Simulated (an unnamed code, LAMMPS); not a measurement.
## Liquid Cu54Zr46 (at. %) at 2000 K (147 atoms): a reference run and its variants

Density of this cell: 6.68 g/cm³. The cell holds 147 atoms: 80 Cu and 67 Zr. Its edges and angles: a = 14.065 Å, b = 14.065 Å, c = 14.065 Å, α = 90.0°, β = 90.0°, γ = 90.0°. 147 atoms (80 Cu, 67 Zr) placed at random at 6.7 g/cm³, melted at 2200 K for 10 ps at fixed volume with the Finnis-Sinclair Cu-Zr potential (Mendelev, file CuZr_mm.eam.fs of the LAMMPS distribution). Snapshot at the end of a hold of 10 ps at 2000 K and zero pressure.

Geometry: as built.

Reference run: Kohn-Sham DFT, PBE, PAW (set soft_2), plane waves (unnamed code), cutoff 420 eV, Γ point, cold smearing of 0.15 eV.

| Item | Value |
| --- | --- |
| r.m.s. force component | 1.257 eV/Å |
| pressure | 0.9776 GPa |
| spacing of highest filled and lowest empty level | 0.0055 eV |
| SCF cycles | 13 |
| time | 1.8 min on 8 threads of Intel Xeon at 2.60GHz (Ice Lake), shared host |

Q: Estimate how much each variant changes the results, and its time and memory.
- rPW86 exchange with PBE correlation+rVV10
- functional RPBE
- cutoff 350 eV
- cutoff 250 eV

Differences are against the plane-wave reference (Kohn-Sham DFT, PBE, PAW (set soft_2), plane waves), whose r.m.s. force component is 1.26 eV/Å. Energies are set beside the reference only for runs with its functional, potentials and electron count. The program adds a Pulay correction for the finite basis to its stress, so pressure follows the cutoff otherwise than in a code without one. Times are for 8 threads of Intel Xeon at 2.60GHz (Ice Lake), shared host. The reference's time includes ELF and grids, which some other runs skip.

| run | Δ force, r.m.s. (meV/Å) | share of r.m.s. force (%) | Δ energy (meV/atom) | Δ pressure (GPa) | cycles | time | host memory (GiB) |
| --- | --- | --- | --- | --- | --- | --- | --- |
| reference | - | - | - | - | 13 | 1.8 min | 8.0 |
| rPW86 exchange with PBE correlation+rVV10 | 76.2 | 6.06 | - | 1.43 | 13 | 1.9 min | 8.8 |
| functional RPBE | 50.6 | 4.03 | - | 2.71 | 13 | 1.7 min | 8.0 |
| cutoff 350 eV | 3.96 | 0.315 | 8.99 | 0.04 | 12 | 81 s | 6.6 |
| cutoff 250 eV | 122 | 9.72 | 1462 | 1.65 | 13 | 61 s | 4.4 |

Among the changes of functional, dispersion, potentials or spin set against this reference, rPW86 exchange with PBE correlation+rVV10 moves the forces most, by 76 meV/Å r.m.s. (6.1 %). Among numerical settings the force difference runs from 4.0 meV/Å (cutoff 350 eV) to 122 meV/Å (cutoff 250 eV). 

[Hosts, paths, dates, database ids (printed as entryN), source tags and the programs' standing remarks are cut or masked in the printed files.]
